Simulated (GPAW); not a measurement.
# Se K ELNES/XANES of zinc-blende (ZnSe)₁₋ₓ(BeSe)ₓ at x = 0.25 from DFT

What does the Se K edge look like in zinc-blende (ZnSe)₁₋ₓ(BeSe)ₓ at x = 0.25?

Main program and level: GPAW 26.7.0; X-ray absorption from dipole matrix elements to empty bands, plane-wave PAW LDA.

## Step 1: The starting structure

The cell holds 16 atoms: 6 Zn, 8 Se and 2 Be. Cell: a = 7.829 Å, b = 7.829 Å, c = 7.829 Å, α = 60.0°, β = 60.0°, γ = 60.0°. 16-atom zinc-blende cell, 2 of 8 Zn sites taken by Be at random, lattice constants typed for the ends and interpolated (Vegard).

## Step 2: Relaxation

The cell was built by hand, so its atoms are relaxed first: near-edge features follow bond lengths closely.

relax.py reads:

```python
import numpy as np
from ase import Atoms
from ase.parallel import parprint, paropen
from gpaw import GPAW, PW, FermiDirac, Mixer, MixerDif, setup_paths
from ase.optimize import BFGS

atoms = Atoms('ZnSeBeSeBeSeZnSeZnSeZnSeZnSeZnSe',
    cell=[[0, 5.53575, 5.53575],
     [5.53575, 0, 5.53575],
     [5.53575, 5.53575, 0]],
    scaled_positions=[[0.000753, 0.997279, 0.995513],
     [0.123983, 0.124519, 0.127192],
     [0.002505, 0.998489, 0.499078],
     [0.126232, 0.126467, 0.627134],
     [0.999088, 0.498625, 0.000018],
     [0.122254, 0.626585, 0.124515],
     [0.000257, 0.499718, 0.503067],
     [0.125914, 0.624661, 0.622643],
     [0.501086, 0.002, 0.996472],
     [0.62572, 0.125667, 0.12946],
     [0.499072, 0.999801, 0.499962],
     [0.623373, 0.127171, 0.628431],
     [0.500339, 0.500761, 0.002536],
     [0.6241, 0.625166, 0.12377],
     [0.499692, 0.500792, 0.500121],
     [0.622111, 0.624645, 0.621168]],
    pbc=True)
atoms.calc = GPAW(legacy_gpaw=True, mode=PW(400, force_complex_dtype=True), xc='LDA', setups={},
    kpts={'size': (3, 3, 3), 'gamma': True}, occupations=FermiDirac(0.08),
    charge=0, mixer=Mixer(0.1, 5, 50), maxiter=150,
    convergence={'density': 0.0001, 'eigenstates': 1e-6}, txt='relax.txt')
steps = []
opt = BFGS(atoms, logfile='-')
opt.attach(lambda: steps.append([atoms.get_potential_energy(), float(np.linalg.norm(atoms.get_forces(), axis=1).max())]))
done = opt.run(fmax=0.05, steps=30)
out = dict(done=bool(done), steps=steps, frac=atoms.get_scaled_positions().tolist())
import json
with paropen('out.json', 'w') as f:
    json.dump(out, f)
```

The run is started by

```bash
$ OMP_NUM_THREADS=1 mpirun -n 4 gpaw python relax.py
```

Numbers of over 12 decimals in the logs are rounded to 6 here.

The log of the run:

```text
Input parameters:
  convergence: {density: 0.0001,
                eigenstates: 1e-06}
  kpts: {gamma: True,
         size: (3, 3, 3)}
  maxiter: 150
  mixer: {backend: pulay,
          beta: 0.1,
          method: separate,
          nmaxold: 5,
          weight: 50}
  mode: {ecut: 400.0,
         force_complex_dtype: True,
         name: pw}
  occupations: {fixmagmom: False,
                name: fermi-dirac,
[...]
14 Zn   -0.00100   -0.00989   -0.01681
 15 Se   -0.00459    0.00741    0.01194
Step     Time          Energy          fmax
BFGS:    0 01:55:38      -63.422181        1.420120
BFGS:    1 01:56:49      -63.553967        1.194433
BFGS:    2 01:58:13      -63.919670        0.176063
BFGS:    3 01:58:52      -63.922304        0.152284
BFGS:    4 02:00:04      -63.920567        0.186307
BFGS:    5 02:01:15      -63.928777        0.052448
BFGS:    6 02:01:56      -63.929164        0.035814
[key lines of the parts left out:]
Converged after 5 iterations.
Dipole moment: (-30.368093, -32.810009, -32.760731) |e|*Ang
Free energy:    -63.929164
Fermi level: 4.75480
```

It took 8.4 min on 4 MPI ranks of Arm Neoverse N1, shared host; peak memory 0.35 GiB; 33 min of CPU time.

In 6 steps the energy fell by 507 meV (energies extrapolated to zero smearing) and the largest force to 0.036 eV/Å. Atom 4 (Se; the text counts from 1, the script from 0) is among those that moved most, by 0.14 Å.

## Step 3: The field without a hole

The ground state comes first: it tells whether the system has a gap, which decides how the excited electron is treated.

scf.py reads:

```python
import numpy as np
from ase import Atoms
from ase.parallel import parprint, paropen
from gpaw import GPAW, PW, FermiDirac, Mixer, MixerDif, setup_paths
from gpaw.test import gen
setup_paths.insert(0, '.')
gen('Se', name='nch1s', xcname='LDA', corehole=(1, 0, 0), write_xml=True)
from gpaw.mpi import world
world.barrier()

atoms = Atoms('ZnSeBeSeBeSeZnSeZnSeZnSeZnSeZnSe',
    cell=[[0, 5.53575, 5.53575],
     [5.53575, 0, 5.53575],
     [5.53575, 5.53575, 0]],
    scaled_positions=[[0.001302, 0.9986091, 0.9993683],
     [0.1139628, 0.1350586, 0.1358504],
     [0.0001195, 0.0008307, 0.5003856],
     [0.1195807, 0.1194399, 0.6185798],
     [0.998871, 0.4996248, 0.000958],
     [0.1184631, 0.6179547, 0.1192316],
     [0.0000563, 0.5007953, 0.5002863],
     [0.1138996, 0.6361814, 0.6358413],
     [0.4988609, 0.0015087, 0.000171],
     [0.6246628, 0.1259381, 0.1263807],
     [0.4997493, 0.0003874, 0.501794],
     [0.6436332, 0.1191458, 0.619203],
     [0.4984323, 0.5013943, 0.0009428],
     [0.6426916, 0.62008, 0.1178984],
     [0.4987912, 0.5000636, 0.4986612],
     [0.6235399, 0.6250961, 0.6253493]],
    pbc=True)
atoms.calc = calc = GPAW(legacy_gpaw=True, mode=PW(400, force_complex_dtype=True), xc='LDA', setups={3: 'nch1s'},
    kpts={'size': (3, 3, 3), 'gamma': True}, occupations=FermiDirac(0.05),
    charge=0, mixer=Mixer(0.1, 5, 50), maxiter=150,
    convergence={'density': 0.0001, 'eigenstates': 1e-6}, txt='scf.txt')
energy = atoms.get_potential_energy() + calc.get_reference_energy()
ef = calc.get_fermi_level()
out = dict(energy=energy, fermi=ef, forces=atoms.get_forces().tolist())
parprint(f'all-electron energy {energy:.4f} eV, Fermi level {ef:.4f} eV')
ev = np.array([[calc.get_eigenvalues(k, s) for k in range(len(calc.get_ibz_k_points()))] for s in range(calc.get_number_of_spins())])
out['homo'], out['lumo'], out['counts'] = ev[ev < ef].max(), ev[ev > ef].min(), sorted(set((ev < ef).sum((0, 2)).tolist()))
out['filled'] = (ev[:, 0] < ef).sum(1).tolist()
import json
with paropen('out.json', 'w') as f:
    json.dump(out, f)
```

The run is started by

```bash
$ OMP_NUM_THREADS=1 mpirun -n 4 gpaw python scf.py
```

The log of the run:

```text
Input parameters:
  convergence: {density: 0.0001,
                eigenstates: 1e-06}
  kpts: {gamma: True,
         size: (3, 3, 3)}
  maxiter: 150
  mixer: {backend: pulay,
          beta: 0.1,
          method: separate,
          nmaxold: 5,
          weight: 50}
  mode: {ecut: 400.0,
         force_complex_dtype: True,
         name: pw}
  occupations: {fixmagmom: False,
                name: fermi-dirac,
                width: 0.05}
  setups: {3: nch1s}

Initialize ...

[... PAW data sets ...]

Reference energy: -821651.176233  # eV

Spin-paired calculation

[... convergence settings ...]
Symmetries present (total): 1
  [... symmetry matrices ...]

27 k-points: 3 x 3 x 3 Monkhorst-Pack grid
14 k-points in the irreducible part of the Brillouin zone
       k-points in crystal coordinates                weights
   0:     0.00000000    0.00000000    0.00000000          1/27
   1:     0.00000000    0.00000000    0.33333333          2/27
   2:     0.00000000    0.33333333   -0.33333333          2/27
   3:     0.00000000    0.33333333    0.00000000          2/27
   4:     0.00000000    0.33333333    0.33333333          2/27
   5:     0.33333333   -0.33333333   -0.33333333          2/27
   6:     0.33333333   -0.33333333    0.00000000          2/27
   7:     0.33333333   -0.33333333    0.33333333          2/27
   8:     0.33333333    0.00000000   -0.33333333          2/27
   9:     0.33333333    0.00000000    0.00000000          2/27
          ...
  13:     0.33333333    0.33333333    0.33333333          2/27

Wave functions: Plane wave expansion
  Cutoff energy: 400.000 eV
  Number of coefficients (min, max): 6135, 6183
  Pulay-stress correction: 0.000000 eV/Ang^3 (de/decut=0.000000)
  Using FFTW library
  Wavefunction extrapolation:
    Improved wavefunction reuse through dual PAW basis

Occupation numbers: Fermi-Dirac:
  width: 0.0500  # eV

Eigensolver
   Davidson(niter=2)

Densities:
  Coarse grid: 40*40*40 grid
  Fine grid: 80*80*80 grid
  Total Charge: 0.000000

Density mixing:
  Method: separate
  Backend: pulay
  Linear mixing parameter: 0.1
  old densities: 5
  Width of damping distribution: 1.1
  Damping of long wavelength oscillations: 50

[... Hamiltonian set-up ...]
Number of atoms: 16
Number of atomic orbitals: 94
Number of bands in calculation: 79
Number of valence electrons: 124
Bands to converge: occupied

... initialized

Initializing position-dependent things.

Density initialized from atomic densities
Creating initial wave functions:
  79 bands from LCAO basis set

                 Be         Se

                   Se
                       Zn            Zn
                     Se
            Se Zn         Se
                 Zn
                 Se
        Zn            Zn
                   Se

           Se  Be

Atomic positions and initial magnetic moments

Positions:
   0 Zn    11.060303    5.539461    5.535258    ( 0.0000,  0.0000,  0.0000)
   1 Se     1.499684    1.382903    1.378520    ( 0.0000,  0.0000,  0.0000)
   2 Be     2.774608    2.770671    0.005260    ( 0.0000,  0.0000,  0.0000)
   3 Se     4.085493    4.086272    1.323158    ( 0.0000,  0.0000,  0.0000)
   4 Be     2.771101    5.534803    8.295298    ( 0.0000,  0.0000,  0.0000)
   5 Se     4.080879    1.315818    4.076625    ( 0.0000,  0.0000,  0.0000)
   6 Zn     5.541737    2.769772    2.772589    ( 0.0000,  0.0000,  0.0000)
[...]
13 Se     4.085264    4.210436    6.990388    ( 0.0000,  0.0000,  0.0000)
  14 Zn     5.528691    5.521647    5.529410    ( 0.0000,  0.0000,  0.0000)
  15 Se     6.922153    6.913538    6.912137    ( 0.0000,  0.0000,  0.0000)

Unit cell:
           periodic     x           y           z      points  spacing
  1. axis:    yes    0.000000    5.535750    5.535750    40     0.1598
  2. axis:    yes    5.535750    0.000000    5.535750    40     0.1598
  3. axis:    yes    5.535750    5.535750    0.000000    40     0.1598

  Lengths:   7.828733   7.828733   7.828733
  Angles:   60.000000  60.000000  60.000000

Effective grid spacing dv^(1/3) = 0.1744

iter:   1   -64.970386
iter:   2   -64.951921   -0.39  -1.22
iter:   3   -64.042909   -1.32  -1.28
iter:   4   -64.062108   -1.85  -1.51
iter:   5   -63.968881   -2.37  -1.63
iter:   6   -63.937720   -3.19  -2.16
iter:   7   -63.934399c  -3.27  -2.25
iter:   8   -63.930504c  -3.63  -2.86
iter:   9   -63.929395c  -4.13  -2.80
iter:  10   -63.929201c  -4.90  -3.43
iter:  11   -63.929192c  -5.76  -3.37
iter:  12   -63.929188c  -5.16  -3.42
iter:  13   -63.929141c  -5.41  -3.80
iter:  14   -63.929133c  -6.81c -4.06c

Converged after 14 iterations.

Dipole moment: (-30.365603, -32.809210, -32.760342) |e|*Ang

Energy contributions relative to reference atoms: (reference = -821651.176233)

Kinetic:        +90.799538
Potential:      -78.659750
External:        +0.000000
XC:             -75.427688
Entropy (-ST):   -0.000000
Local:           -0.641232
SIC:             +0.000000
--------------------------
Free energy:    -63.929133
Extrapolated:   -63.929133

Showing only first 2 kpts
 Kpt  Band  Eigenvalues  Occupancy
  0    60      3.87245    2.00000
  0    61      3.93014    2.00000
  0    62      5.50911    0.00000
  0    63      6.21704    0.00000

  1    60      3.61588    2.00000
  1    61      3.62571    2.00000
  1    62      6.63919    0.00000
  1    63      6.64932    0.00000

Fermi level: 4.73220

Gap: 1.579 eV
Transition (v -> c):
  (s=0, k=0, n=61, [0.00, 0.00, 0.00]) -> (s=0, k=0, n=62, [0.00, 0.00, 0.00])
No difference between direct/indirect transitions

Forces in eV/Ang:
  0 Zn    0.01652    0.00944    0.01675
  1 Se    0.01490   -0.00369    0.01214
  2 Be    0.00192   -0.00515   -0.00898
  3 Se   -0.00162   -0.01564   -0.02260
  4 Be   -0.00269   -0.00425    0.01206
  5 Se    0.00889   -0.00908   -0.00175
  6 Zn   -0.01035    0.01150    0.00207
[...]
13 Se    0.00287    0.02059    0.00268
 14 Zn   -0.00123   -0.00565   -0.01206
 15 Se   -0.00189    0.02100    0.01974
Scalar-relativistic atomic LDA calculation for Se (Selenium, Z=34)
Core hole in 1s state (1s occupation: 2.0)
600 radial gridpoints.
|------------------------------------------------|
|------------------------------------------------|
[... the atom generator's iteration count ...]

Energy contributions:
-------------------------
Kinetic:    +2473.673807
XC:           -84.568572
Potential:  -4815.191637
-------------------------
Total:      -2426.086403

state      eigenvalue         ekin         rmax
-----------------------------------------------
1s^2.0 :  -458.454063   585.610500        0.029
2s^2.0 :   -58.944272   113.958427        0.165
2p^6.0 :   -51.926385   111.024402        0.132
3s^2.0 :    -7.811225    26.858720        0.503
3p^6.0 :    -5.612216    24.321149        0.500
3d^10.0:    -1.962010    19.216000        0.451
4s^2.0 :    -0.642093     3.714776        1.502
4p^4.0 :    -0.244602     2.288913        1.798
-----------------------------------------------
(units: Bohr and Hartree)

Generating PAW setup
Kinetic energy of the core from tauc = 2487.595922
Cutoffs:
rc(s)=1.600
rc(p)=1.900
rc(d)=1.600
rc(vbar)=1.440
rc(comp)=1.600
rc(nct)=1.900

Kinetic energy of the core states: 2457.088603
Charge: 0.0
Core electrons: 28.0
Valence electrons: 6.0
Pseudo-core charge: 1.089569
Shape function alpha=3.906
Pseudo-electron charge 7.390631
state    eigenvalue         norm
--------------------------------
4s(2) :    -0.642093     1.095786
*s    :     0.357907
4p(4) :    -0.244602     1.027373
*p    :     0.755398
*d    :     0.000000
--------------------------------

Diagonalizing with gridspacing h=0.050

state   all-electron     PAW
-------------------------------
4s:      -0.642093    -0.642657
4p:      -0.244602    -0.244988
*d:                    0.040490
*f:                    0.073581
-------------------------------
all-electron energy -821715.1054 eV, Fermi level 4.7322 eV
```

Run time: 2.1 min. Hardware: 4 MPI ranks; peak memory 0.35 GiB; 8.2 min of CPU time.

The mesh shows a gap of 1.58 eV. The excited electron is kept all the same, so that all members of the series, with or without a gap, are treated alike.

## Step 4: Reference energy of the cell

The photon energy needs a difference of total energies, so the cell and mesh of the coming hole run are first run without a hole.

scf.py, as its differences from that of step 3:

```diff
@@ -32,3 +32,3 @@
 atoms.calc = calc = GPAW(legacy_gpaw=True, mode=PW(400, force_complex_dtype=True), xc='LDA', setups={3: 'nch1s'},
-    kpts={'size': (3, 3, 3), 'gamma': True}, occupations=FermiDirac(0.05),
+    kpts={'size': (3, 3, 3), 'gamma': True}, occupations=FermiDirac(0.02),
     charge=0, mixer=Mixer(0.1, 5, 50), maxiter=150,
```

The log of the run:

```text
Input parameters:
  convergence: {density: 0.0001,
                eigenstates: 1e-06}
  kpts: {gamma: True,
         size: (3, 3, 3)}
  maxiter: 150
  mixer: {backend: pulay,
          beta: 0.1,
          method: separate,
          nmaxold: 5,
          weight: 50}
  mode: {ecut: 400.0,
         force_complex_dtype: True,
         name: pw}
  occupations: {fixmagmom: False,
                name: fermi-dirac,
[...]
4s(2) :    -0.642093     1.095786
*s    :     0.357907
4p(4) :    -0.244602     1.027373
*p    :     0.755398
*d    :     0.000000
--------------------------------

Diagonalizing with gridspacing h=0.050

state   all-electron     PAW
-------------------------------
4s:      -0.642093    -0.642657
4p:      -0.244602    -0.244988
*d:                    0.040490
*f:                    0.073581
-------------------------------
all-electron energy -821715.1054 eV, Fermi level 4.5211 eV
[key lines of the parts left out:]
Converged after 14 iterations.
Dipole moment: (-30.365603, -32.809210, -32.760342) |e|*Ang
Free energy:    -63.929133
Fermi level: 4.52108
```

It took 2.1 min on 4 MPI ranks; peak memory 0.35 GiB; 8.1 min of CPU time.

Reference energy: -821715.105 eV with the cores included.

[end of part 1 of 3]

[Banner, clock and machine lines of the logs are left out without a mark of their own.]

[Logs are printed without paths, hosts, clocks, repeated set-up lines and the standing remarks that a program may print on its own settings, such as how far it seeks lower states.]

[Hosts, paths, dates, database ids (printed as entryN), source tags and the programs' standing remarks are cut or masked in the printed files.]

[Lists of maxima count a maximum above −3 eV only where it reaches 4 % of the highest in the window and stands out from its surroundings by 2 % of it (1.5 % where it reaches 55 %); shoulders and weaker maxima are passed over, and of the rest the first, up to two pre-edge ones and the few strongest are named.]
